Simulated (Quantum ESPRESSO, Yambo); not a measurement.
Related calculations, starting from SnTe (puckered monolayer (GeS type)).

The cell holds 4 atoms: 2 Sn and 2 Te. Cell: a = 4.593 Å, b = 4.545 Å, c = 15.000 Å, α = 90.0°, β = 90.0°, γ = 90.0°. Vacuum lies along c.

```xyz
4
Lattice="4.5928 0.0000 0.0000 0.0000 4.5446 0.0000 0.0000 0.0000 15.0000" Properties=species:S:1:pos:R:3
Sn    0.2967    0.0000    8.8352
Te    2.4590    2.2723    9.0975
Sn    2.5931    2.2723    6.1644
Te    0.1626    0.0000    5.9021
```

The structure was relaxed with PBE. The runs that relaxed it are not among those shown. Spin-orbit coupling is left out unless a run names it.

Binding of the lowest exciton below the direct gap on several meshes. Program: Yambo 5.3.0.

```tsv
run	100 / in-plane k points	binding (eV)
14×14×1	0.5102	0.268
12×12×1	0.6944	0.287
8×8×1	1.562	0.351
```

Question: Fit the values against 100 / in-plane k points by a straight line and predict the withheld run, 10×10×1 (100 / in-plane k points = 1). How good is the prediction?

Least squares: the means are x = 0.9224 and y = 0.302 eV; Σ(x − x̄)(y − ȳ) = 0.04911 and Σ(x − x̄)² = 0.6316, so the slope is 0.07776.

binding: 0.230 +0.0778 x eV, with an r.m.s. residual of 0.002 eV. It predicts 0.308 eV; the run gave 0.309 eV, a miss of +0.001 eV, 1 % of the range of the series. The prediction is good.

The intercept is a rough guide to the converged binding; the curve need not stay straight, and the window of bands is narrow.

Limits: not at the basis limit; no spin-orbit coupling.

Wall times in the study that this comes from, which may hold more runs than are used here (PBE, SnTe, 4 atoms, cutoff 88 Ry), on shared hosts:

| program | run | k-mesh | bands | hardware | wall time |
| --- | --- | --- | --- | --- | --- |
| Quantum ESPRESSO's pw.x | SCF | 8×8×1 | – | 8 MPI ranks of AMD EPYC 7R43 (Zen 3) | 1.7 min |
| Quantum ESPRESSO's pw.x | states at fixed density | 8×8×1 | 83 | 8 MPI ranks of AMD EPYC 7R43 (Zen 3) | 53 s |
| Quantum ESPRESSO's pw.x | states at fixed density | 10×10×1 | 83 | 8 MPI ranks of AMD EPYC 7R43 (Zen 3) | 60 s |
| Quantum ESPRESSO's pw.x | states at fixed density | 12×12×1 | 83 | 8 MPI ranks of AMD EPYC 7R43 (Zen 3) | 83 s |
| Quantum ESPRESSO's pw.x | states at fixed density | 14×14×1 | 83 | 8 MPI ranks of AMD EPYC 7R43 (Zen 3) | 1.8 min |

Each time is that of one step. Some steps read the files of earlier runs, which need not all be listed here.

[Paths, hosts, dates, memory and timing lines, banners, echoed tables and standing remarks are left out of the program output.]

[Logs are printed without paths, hosts, clocks, repeated set-up lines and the standing remarks that a program may print on its own settings, such as how far it seeks lower states.]

[Runs of the session that timed out or met a known fault of the program may be left out.]

[Hosts, paths, dates, database ids (printed as entryN), source tags and the programs' standing remarks are cut or masked in the printed files.]

[This study's Quantum ESPRESSO runs used version 7.5.]
